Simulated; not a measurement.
# Se on V(100): change of the work function, part 3 of 6

Aim: the work function of V(100) at several coverages of Se (bridge site), and the dipole that each adsorbate carries.

Plane-wave DFT, PBE, built-in PAW (the session's first sound run).

So far, work function, upper face (eV): step 2 (the clean slab) 3.71; step 3 (46 atoms, coverage 0.111 ML, cell 3x3) 4.23.

### 4. Adsorbate added, k-mesh 5×5×1, coverage 0.25 ML

System of this step: V20Se (Se/V(100)). The cell holds 21 atoms: 20 V and 1 Se. Cell: a = 6.040 Å, b = 6.040 Å, c = 26.212 Å, α = 90.0°, β = 90.0°, γ = 90.0°. Vacuum lies along c.

Another coverage, to see how the dipoles act on each other as their distance changes.

input.yaml

```yaml
crystal:
  lattice:
    - [6.04, 0.0, 0.0]
    - [0.0, 6.04, 0.0]
    - [0.0, 0.0, 26.2121614649]
  atoms:
    - { symbol: V, position: [0.0, 0.0, 0.3433520739] }
    - { symbol: V, position: [0.25, 0.25, 0.4009589219] }
    - { symbol: V, position: [0.0, 0.0, 0.4568684476] }
    - { symbol: V, position: [0.25, 0.25, 0.5150758989] }
    - { symbol: V, position: [0.0, 0.0, 0.5636934022] }
    - { symbol: V, position: [0.0, 0.5, 0.3433520739] }
    - { symbol: V, position: [0.25, 0.75, 0.4009589219] }
    - { symbol: V, position: [0.0, 0.5, 0.4568684476] }
    - { symbol: V, position: [0.25, 0.75, 0.5150758989] }
    - { symbol: V, position: [0.0, 0.5, 0.5636934022] }
    - { symbol: V, position: [0.5, 0.0, 0.3433520739] }
    - { symbol: V, position: [0.75, 0.25, 0.4009589219] }
    - { symbol: V, position: [0.5, 0.0, 0.4568684476] }
    - { symbol: V, position: [0.75, 0.25, 0.5150758989] }
    - { symbol: V, position: [0.5, 0.0, 0.5636934022] }
    - { symbol: V, position: [0.5, 0.5, 0.3433520739] }
    - { symbol: V, position: [0.75, 0.75, 0.4009589219] }
    - { symbol: V, position: [0.5, 0.5, 0.4568684476] }
    - { symbol: V, position: [0.75, 0.75, 0.5150758989] }
    - { symbol: V, position: [0.5, 0.5, 0.5636934022] }
    - { symbol: Se, position: [0.25, 0.0, 0.6566479261] }
kpoints:
  mp_grid: { grid: [5, 5, 1] }
hamiltonian:
  xc: pbe
scf:
  occupations: { method: fermi_dirac, width: 0.1 }
  convergence: { dr2_threshold: 1.0e-08 }
efield:
  axis: 3
  dipole_correction: true
  ramp_position: 0.97
  ramp_width: 0.06
relax:
  f_tol: 0.02
  max_steps: 60
  constraints: [{ sites: [0, 1, 5, 6, 10, 11, 15, 16] }]
output:
  bader: true
  dos: { projected: true, e_range: [-8, 4] }
  write_potential: true
  write_density: true
  volumetric_format: npy
  elf: true
```

The run is started by

```sh
$ dft run input.yaml --threads 8 --pin off --max-ram 12288MiB --backend cpu --events-out ev --progress --plain --runs-dir out
```

Numbers of over 12 decimals in the logs are rounded to 6 here.

The log of the run:

```text
[...]
Crystal: 21 atoms, lattice volume = 956.262 Å³
Basis set: ecut = 420 eV, 18651 PW (Γ), exchange–correlation on 90×90×360 points (8 copies of the dense FFT grid, shifted against one another)
Bands: 166, of which v1, the nominal top of the filled ones, is band 138 counted from 1 (137 counted from 0)
Symmetry: 4 space group operations
[...]
k-points: 9 of 25
[...]
SCF iter   1: F=—  HF=-63707.672345 eV  |F-HF|=—  |Δ(HF+E_count)|=         —  Δρ=1.67e-2  dr2=1.96e1  ethr=1.77e-3  p=-0.219 e·Å  D=-4.15e-2 V/Å  ΔV_dip=1.09 eV  dr2_dipole=6.26e0  V_vac-E_F(+/−)=5.01/3.93 eV  ⟨swp⟩=11.7  Hψ=6745  notcnv=0
[...]
SCF iter  12: F=-63707.389231 eV  HF=-63707.389231 eV  |F-HF|=1.34e-8  |Δ(HF+E_count)|=   2.55e-8  Δρ=1.98e-7  dr2=6.54e-10  ethr=3.62e-12  p=-0.332 e·Å  D=-6.29e-2 V/Å  ΔV_dip=1.65 eV  dr2_dipole=7.14e-12  V_vac-E_F(+/−)=5.49/3.84 eV  ⟨swp⟩=9.7  Hψ=8360  notcnv=0
SCF 1 converged in 12 iterations: F = -63707.389231 eV  dr2 = 6.54e-10
[...]
relax step   1: F+E_penalty+E_count = -63707.38923123 eV  Δ(F+E_penalty+E_count) = +0.000e0 eV  max|allowed force component| = 2.771e0 eV/Å  Δτ_max = 0.0000 Å  (12 SCF iters, accepted)
[...]
SCF iter  10: F=-63708.148309 eV  HF=-63708.148309 eV  |F-HF|=4.25e-9  |Δ(HF+E_count)|=   1.09e-7  Δρ=3.78e-7  dr2=2.21e-9  ethr=3.62e-12  p=-0.257 e·Å  D=-4.86e-2 V/Å  ΔV_dip=1.27 eV  dr2_dipole=1.90e-10  V_vac-E_F(+/−)=5.11/3.84 eV  ⟨swp⟩=11.8  Hψ=10232  notcnv=0
SCF 2 converged in 10 iterations: F = -63708.148309 eV  dr2 = 2.21e-9
relax step   2: F+E_penalty+E_count = -63708.14830877 eV  Δ(F+E_penalty+E_count) = -7.591e-1 eV  max|allowed force component| = 1.953e0 eV/Å  Δτ_max = 0.1992 Å  (10 SCF iters, accepted)
[...]
SCF iter  10: F=-63708.468740 eV  HF=-63708.468740 eV  |F-HF|=6.80e-9  |Δ(HF+E_count)|=   7.45e-8  Δρ=6.49e-7  dr2=6.99e-9  ethr=3.62e-12  p=-0.168 e·Å  D=-3.18e-2 V/Å  ΔV_dip=0.83 eV  dr2_dipole=5.83e-10  V_vac-E_F(+/−)=4.67/3.84 eV  ⟨swp⟩=12.6  Hψ=10117  notcnv=0
SCF 3 converged in 10 iterations: F = -63708.468740 eV  dr2 = 6.99e-9
relax step   3: F+E_penalty+E_count = -63708.46874004 eV  Δ(F+E_penalty+E_count) = -3.204e-1 eV  max|allowed force component| = 7.981e-1 eV/Å  Δτ_max = 0.1954 Å  (10 SCF iters, accepted)
[...]
relax step   4: F+E_penalty+E_count = -63708.49177023 eV  Δ(F+E_penalty+E_count) = -2.303e-2 eV  max|allowed force component| = 1.174e-1 eV/Å  Δτ_max = 0.0518 Å  (10 SCF iters, accepted)
[...]
relax step   5: F+E_penalty+E_count = -63708.49690431 eV  Δ(F+E_penalty+E_count) = -5.134e-3 eV  max|allowed force component| = 5.458e-2 eV/Å  Δτ_max = 0.0268 Å  (10 SCF iters, accepted)
SCF iter   1: F=—  HF=-63708.499544 eV  |F-HF|=—  |Δ(HF+E_count)|=         —  Δρ=1.21e-3  dr2=7.55e-2  ethr=3.22e-4  p=-0.191 e·Å  D=-3.62e-2 V/Å  ΔV_dip=0.95 eV  dr2_dipole=7.61e-3  V_vac-E_F(+/−)=4.79/3.84 eV  ⟨swp⟩=2.0  Hψ=1886  notcnv=0
[...]
SCF iter   8: F=-63708.497558 eV  HF=-63708.497558 eV  |F-HF|=1.24e-8  |Δ(HF+E_count)|=   4.70e-8  Δρ=3.50e-7  dr2=2.03e-9  ethr=3.62e-12  p=-0.190 e·Å  D=-3.59e-2 V/Å  ΔV_dip=0.94 eV  dr2_dipole=1.18e-10  V_vac-E_F(+/−)=4.78/3.84 eV  ⟨swp⟩=10.6  Hψ=9717  notcnv=0
SCF 6 converged in 8 iterations: F = -63708.497558 eV  dr2 = 2.03e-9
relax step   6: F+E_penalty+E_count = -63708.49755776 eV  Δ(F+E_penalty+E_count) = -6.535e-4 eV  max|allowed force component| = 5.237e-3 eV/Å  Δτ_max = 0.0078 Å  (8 SCF iters, accepted)
[...]
SCF converged after 8 iterations
Free energy (F): -63708.497558 eV
[...]
Internal energy: -63707.532994 eV  (E = F + TS)
E sigma→0 (E₀):  -63708.015276 eV
Entropy (-TS):   -0.964564 eV (-45.932 meV/atom)
Fermi energy:    2.063488 eV
Dipole field:    D = -0.035931 V/Å  (p = -0.189883 e·Å, saw-weighted, corrected)
Work function:   Φ+ = 4.7796 eV   Φ− = 3.8377 eV
[...]
--- Forces (eV/Å), atoms counted from 1 ---
  atom   1  V      0.00290993     0.00000000     1.16817259
  atom   2  V      0.00000000    -0.06424542    -1.16881059
  atom   3  V     -0.00523705     0.00000000    -0.00089973
  atom   4  V      0.00000000    -0.00171505     0.00144920
  atom   5  V      0.00479996     0.00000000    -0.00379980
  atom   6  V      0.01374301     0.00000000     1.16054088
  atom   7  V      0.00000000     0.06424542    -1.16881059
  atom   8  V     -0.00161602     0.00000000    -0.00006497
  atom   9  V      0.00000000     0.00171505     0.00144920
  atom  10  V      0.00031599     0.00000000     0.00043705
  atom  11  V     -0.00290993     0.00000000     1.16817259
  atom  12  V      0.00000000    -0.05750984    -1.15851897
  atom  13  V      0.00523705     0.00000000    -0.00089973
  atom  14  V      0.00000000     0.00059661     0.00057283
  atom  15  V     -0.00479996     0.00000000    -0.00379980
  atom  16  V     -0.01374301     0.00000000     1.16054088
  atom  17  V      0.00000000     0.05750984    -1.15851897
  atom  18  V      0.00161602     0.00000000    -0.00006497
  atom  19  V      0.00000000    -0.00059661     0.00057283
  atom  20  V     -0.00031599     0.00000000     0.00043705
  atom  21  Se     0.00000000     0.00000000     0.00183815
  max |Σ_I F_I| component: 4.87e-6 eV/Å
--- Band table (eV; the first three rows and the last of 9) ---
  k-point 0: bands = [... 134 lower, 2.0116, 2.0705, 2.1480, 2.3205, 2.3226, 2.3592, 2.4020, 2.4606, ... 24 higher]
  k-point 1: bands = [... 134 lower, 1.9622, 2.0263, 2.0985, 2.1609, 2.2439, 2.3259, 2.4107, 2.4352, ... 24 higher]
  k-point 2: bands = [... 134 lower, 1.8961, 1.9208, 1.9260, 2.0304, 2.1375, 2.1570, 2.2236, 2.2735, ... 24 higher]
  k-point 8: bands = [... 134 lower, 1.5660, 1.5710, 1.5969, 1.6186, 1.6420, 1.8136, 2.0344, 2.3065, ... 24 higher]
--- Relaxed structure (6 steps of the walk, 6 accepted, 0 SCFs on fresh bases) ---
  F+E_penalty+E_count = -63708.49755776 eV   max|allowed force component| = 5.237e-3 eV/Å
  atoms:
    - { symbol: V, position: [0.0, 0.0, 0.343352] }
    - { symbol: V, position: [0.25, 0.25, 0.400959] }
    - { symbol: V, position: [-0.00116256, 0.0, 0.457078] }
    - { symbol: V, position: [0.25, 0.247817, 0.514091] }
    - { symbol: V, position: [0.010338, 0.0, 0.570495] }
    - { symbol: V, position: [0.0, 0.5, 0.343352] }
    - { symbol: V, position: [0.25, 0.750000, 0.400959] }
    - { symbol: V, position: [-0.000888844, 0.5, 0.456764] }
    - { symbol: V, position: [0.25, 0.752183, 0.514091] }
    - { symbol: V, position: [0.00275136, 0.5, 0.562163] }
    - { symbol: V, position: [0.5, 0.0, 0.343352] }
    - { symbol: V, position: [0.750000, 0.25, 0.400959] }
    - { symbol: V, position: [0.501163, 0.0, 0.457078] }
    - { symbol: V, position: [0.750000, 0.252554, 0.515514] }
    - { symbol: V, position: [0.489662, 0.0, 0.570495] }
    - { symbol: V, position: [0.5, 0.5, 0.343352] }
    - { symbol: V, position: [0.750000, 0.750000, 0.400959] }
    - { symbol: V, position: [0.500889, 0.5, 0.456764] }
    - { symbol: V, position: [0.750000, 0.747446, 0.515514] }
    - { symbol: V, position: [0.497249, 0.5, 0.562163] }
    - { symbol: Se, position: [0.25, 0.0, 0.643809] }
--- Bader charges: 21 sites ---
  site symbol  charge [e]  shift [e]
     0      V     -0.0834     0.0001
     1      V      0.0180     0.0005
     2      V      0.1120     0.0010
     3      V      0.0804     0.0007
     4      V      0.2622     0.0003
     5      V     -0.0863     0.0001
     6      V      0.0180     0.0005
     7      V      0.1471     0.0014
     8      V      0.0804     0.0007
     9      V     -0.0403     0.0001
    10      V     -0.0834     0.0001
    11      V      0.0099     0.0005
    12      V      0.1120     0.0010
    13      V      0.0036     0.0014
    14      V      0.2622     0.0003
    15      V     -0.0863     0.0001
    16      V      0.0099     0.0005
    17      V      0.1471     0.0014
    18      V      0.0036     0.0014
    19      V     -0.0403     0.0001
    20     Se     -0.8464     0.0007
  estimated error of the sums over rays = 8.4e-4 e
```

It took 3.5 min on 8 threads of Arm Neoverse V2, shared host; peak memory 6 GiB.

Relaxation path:

```
step  energy less that of the first step (eV)  largest force component (eV/Å)
   1                                   0.0000                          2.7715
   2                                  -0.7591                          1.9530
   3                                  -1.0795                          0.7981
   4                                  -1.1025                          0.1174
   5                                  -1.1077                          0.0546
   6                                  -1.1083                          0.0052
```

Forces are held to the 4 operations that the run works with; a distortion that breaks them can't arise in this run.

The atoms that moved most (Å):

```
atom      dx      dy      dz  length
Se21   0.000   0.000  -0.337   0.337
  V5   0.062   0.000   0.178   0.189
 V15  -0.062   0.000   0.178   0.189
 V20  -0.017   0.000  -0.040   0.043
 V10   0.017   0.000  -0.040   0.043
  V9   0.000   0.013  -0.026   0.029
  V4   0.000  -0.013  -0.026   0.029
 V14   0.000   0.015   0.011   0.019
```

Final coordinates:

```xyz
21
Lattice="6.0400 0.0000 0.0000 0.0000 6.0400 0.0000 0.0000 0.0000 26.2122" Properties=species:S:1:pos:R:3
V     0.0000    0.0000    9.0000
V     1.5100    1.5100   10.5100
V    -0.0070    0.0000   11.9810
V     1.5100    1.4968   13.4754
V     0.0624    0.0000   14.9539
V     0.0000    3.0200    9.0000
V     1.5100    4.5300   10.5100
V    -0.0054    3.0200   11.9728
V     1.5100    4.5432   13.4754
V     0.0166    3.0200   14.7355
V     3.0200    0.0000    9.0000
V     4.5300    1.5100   10.5100
V     3.0270    0.0000   11.9810
V     4.5300    1.5254   13.5127
V     2.9576    0.0000   14.9539
V     3.0200    3.0200    9.0000
V     4.5300    4.5300   10.5100
V     3.0254    3.0200   11.9728
V     4.5300    4.5146   13.5127
V     3.0034    3.0200   14.7355
Se    1.5100    0.0000   16.8756
```

This step gave:

```
energy at zero smearing        : -63708.0153 eV
work function, upper face      : 4.780 eV
work function, lower face      : 3.838 eV
dipole along the normal        : -0.1899 e·Å
step between the vacuum levels : 0.9418 eV
```

The density of states has structure finer than the step of the table below, so its rows give means over 0.25 eV, whole bins alone (the curve runs from -8 to 1.35 eV). Peaks (eV: height): -1.680: 81.1, -1.110: 71.6, -0.990: 95.8, -0.870: 74.0, 0.240: 66.0, 0.390: 81.4, 0.480: 48.8.

Density of states against energy, zero at the Fermi level; means over each step:

```
energy (eV)  density of states (states/eV a cell)
      -6.25                               0.00408
      -6.00                                  1.04
      -5.75                                  1.33
      -5.50                                  1.63
      -5.25                                  2.27
      -5.00                                  1.00
      -4.75                                  1.07
      -4.50                                  5.54
      -4.25                                  2.28
      -4.00                                  4.22
      -3.75                                  3.37
      -3.50                                  9.03
      -3.25                                  11.7
      -3.00                                  17.8
      -2.75                                  21.6
      -2.50                                  24.4
      -2.25                                  29.8
      -2.00                                  23.2
      -1.75                                  31.7
      -1.50                                  20.1
      -1.25                                  31.3
      -1.00                                  56.7
      -0.75                                  43.0
      -0.50                                  33.5
      -0.25                                  35.3
       0.00                                  27.1
       0.25                                  32.6
       0.50                                  41.8
       0.75                                  28.5
       1.00                                  25.5
```

Projected DOS per atom over height of the atomic layer and energy from the Fermi level. Layers: V4 V4 V4 V4 V4 Se from below.

Ten even steps from '_' (0.00 states/eV) to '@' (3.35 states/eV), each cell a mean:
```
##::--..++..
**..::..##..
@@--::::++__
++------==..
**======++..
**********..
====--==--..
::--::----::
====--------
::--==--::**
....::::::@@
__________::
____________
____________
____________
____________
____________
____________
____________
____________
____________
____________
```
Columns: height of the atomic layer (Å) from 9 to 16.9 (not evenly spaced); rows upwards: energy from the Fermi level (eV) from -7.96 to 1.34.

Valence density in the ca plane at fractional y = 0.000, with atoms of V and Se within 0.2 Å of it. It is the smooth field of the valence electrons, not physical close to the nuclei.

Ten steps, logarithmic in the rise over the least value, from '0' (0 e/Å³) to '9' (32 e/Å³), each cell a mean:
```
02677411125774111257751000000000000000000000
01344211113442111124320000000000000000000000
00111111111111111111100000000000000000000000
00011111111111111111000000000000000000000000
00011111111111111111100000000000000000000000
00232111112321111112210000000000000000000000
02566311124663111135531000000000000000000000
03687411126875211257752000000000000000000000
02677411125774111257752111100000000000000000
01344211113442111135532223210000000000000000
00111111111111111112212367421000000000000000
00011111111111111111112589731000000000000000
00011111111111111111112479621000000000000000
00222111112221111123322244310000000000000000
02565311124663111246642122100000000000000000
03687411126875211258862110000000000000000000
```
Columns run along c (16.0 Å, from fractional 0.30 to 0.91 of the cell), rows up along a (6.0 Å). Atoms in or near the plane, at fractional coordinates: V at (0.34, 0.00), V at (0.46, 0.00), V at (0.57, 0.01), V at (0.34, 0.50), V at (0.46, 0.50), V at (0.57, 0.49), Se at (0.64, 0.25).

ELF in the ca plane at fractional y = 0.000, with atoms of V and Se within 0.2 Å of it. It is the smooth field of the valence electrons, not physical close to the nuclei.

Ten even steps from '0' (0.00) to '9' (0.84), each cell a mean:
```
04888525327885144268861134432100000000000000
01465236423552255224420001110000000000000000
11122455542112456542110000000000000000000000
22345665565445555776432100000000000000000000
22224555554324556664321000000000000000000000
11233246532322355322210000000000000000000000
02687335325874244247741012221000000000000000
04888624227886133278872256654210000000000000
04888525327885244268873589886421000000000000
01465236423552355336634899998631000000000000
11122455542223456532137876999752000000000000
22245665565445555664358732799852000000000000
22224555554334555653248854899852000000000000
11232246532222366423326998999742000000000000
02687335425874255258853799997531000000000000
04888624227886143278872378875310000000000000
```
Columns run along c (16.0 Å, from fractional 0.30 to 0.91 of the cell), rows up along a (6.0 Å). Atoms in or near the plane, at fractional coordinates: V at (0.34, 0.00), V at (0.46, 0.00), V at (0.57, 0.01), V at (0.34, 0.50), V at (0.46, 0.50), V at (0.57, 0.49), Se at (0.64, 0.25).

Electrostatic potential energy in the ca plane at fractional y = 0.000, with atoms of V and Se within 0.2 Å of it. With pseudopotentials it is smooth inside the atoms' cores, unlike the true potential.

Values in eV, 9 rows by 16 columns, each cell a mean:
```
-12 -26  -2 -12 -25  -2 -12 -25  -1   6   7   7   7   7   7   6
  1  -4   3   1  -4   3   2  -2   4   6   7   7   7   7   7   6
  2   0   3   2   0   3   3   1   4   6   7   7   7   7   7   6
-10 -24  -1  -9 -23   0  -9 -22   0   6   7   7   7   7   7   6
-16 -25  -5 -16 -25  -4 -17 -25  -4   4   6   7   7   7   7   6
 -5 -17   1  -4 -16   1  -7 -19  -9 -11   4   7   7   7   7   6
  3   2   4   3   2   3   3   0 -11  -9   1   7   7   7   7   6
 -2 -11   2  -2 -10   2  -4 -14 -10 -12   3   7   7   7   7   6
-15 -26  -4 -15 -25  -3 -16 -25  -5   2   6   7   7   7   7   6
```
Columns run along c (16.0 Å, from fractional 0.30 to 0.91 of the cell; values clipped at the 3rd and 97th percentile), rows up along a (6.0 Å). Atoms in or near the plane, at fractional coordinates: V at (0.34, 0.00), V at (0.46, 0.00), V at (0.57, 0.01), V at (0.34, 0.50), V at (0.46, 0.50), V at (0.57, 0.49), Se at (0.64, 0.25).

The relaxation took 6 steps and lowered the energy by 1.1 eV; the largest force on the free atoms ends at 0.0052 eV/Å.

By hand: a sheet of dipoles makes a step −p/(ε₀A) in the electron's potential. With e/ε₀ = 180.95 V·Å, p = -0.1899 e·Å and A = 36.48 Å², that is −180.95 × (-0.1899) / 36.48 = +0.942 eV, and the two vacuum levels of the run differ by +0.942 eV.

The covered face has 4.78 eV, +1.07 eV against the clean one; the bare back face has moved by +0.01 eV, a measure of how thin the slab is.

(Continued in part 4 of 6.)

[Logs are printed without paths, hosts, clocks, repeated set-up lines and the standing remarks that a program may print on its own settings, such as how far it seeks lower states.]

[Hosts, paths, dates, database ids (printed as entryN), source tags and the programs' standing remarks are cut or masked in the printed files.]

[Maps of the electrostatic potential energy from the program leave out the sawtooth potential of an applied field or a dipole correction, so their vacuum need not be flat; planar profiles and work functions include it.]

[The density of states shown here was stored with 400 of the rows of the run's finer table, so its peaks can read low, often by over a quarter, or be missed, and its means over a window can be off by a tenth or more.]
